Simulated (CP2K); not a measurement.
Consider acetate at its PBE geometry (Å).

```xyz
7

C    -0.6443   -0.1609   -0.0061
C     0.8815    0.1912    0.0047
O     1.6900   -0.7835   -0.1283
O     1.1395    1.4293    0.1485
H    -1.1094    0.1856    0.9306
H    -0.8160   -1.2407   -0.1219
H    -1.1414    0.3791   -0.8275
```

Method: CP2K XAS_TDP, all-electron GAPW, PBEh(45%), aug-cc-pVDZ, TDA, no relativity.

Question: Where do the O K-edge lines lie, and how strong are they?

Leading lines: O3 527.93 eV and O4 528.09 eV. The leading line of an atom is its first one with 35 % of the strongest within 2.5 eV of its lowest line over the strength cut. 

The first six lines of each atom with a strength over 0.0015:

```
            atom  energy (eV)  states  strength, one atom
O3 (bonded to C)       527.93       1              0.0303
                       528.76       1              0.0027
                       529.05       1              0.0016
                       530.20       1              0.0018
                       532.66       1              0.0035
                       533.10       1              0.0023
O4 (bonded to C)       528.09       1              0.0277
                       528.50       1              0.0037
                       530.06       1              0.0022
                       532.61       1              0.0056
                       532.81       1              0.0032
                       533.25       1              0.0040
```

Lines are vertical, at one geometry, with no vibrational structure. Without a correction of the core level, line positions, and the gaps between valence and Rydberg lines, follow the share of exact exchange. At this level such K lines come out 3 to 6 eV under measured ones. These values hold no scalar relativity, about 0.4 eV for O 1s. Rydberg lines, and the discretised continuum above threshold, depend on the basis and the box. The ion (charge -1) is isolated, with no counter-ion or solvent. In an isolated anion many lines lie above the ionisation threshold and are held only by the finite basis.

Measured cost: 13 s on 2 threads of Arm Neoverse V1, shared host (CP2K, core-level spectrum, PBEh(45%), all-electron, C2H3O2, 7 atoms, charge -1, basis aug-cc-pVDZ).

[Banner, clock and machine lines of the logs are left out without a mark of their own.]

[Logs are printed without paths, hosts, clocks, repeated set-up lines and the standing remarks that a program may print on its own settings, such as how far it seeks lower states.]

[Hosts, paths, dates, database ids (printed as entryN), source tags and the programs' standing remarks are cut or masked in the printed files.]
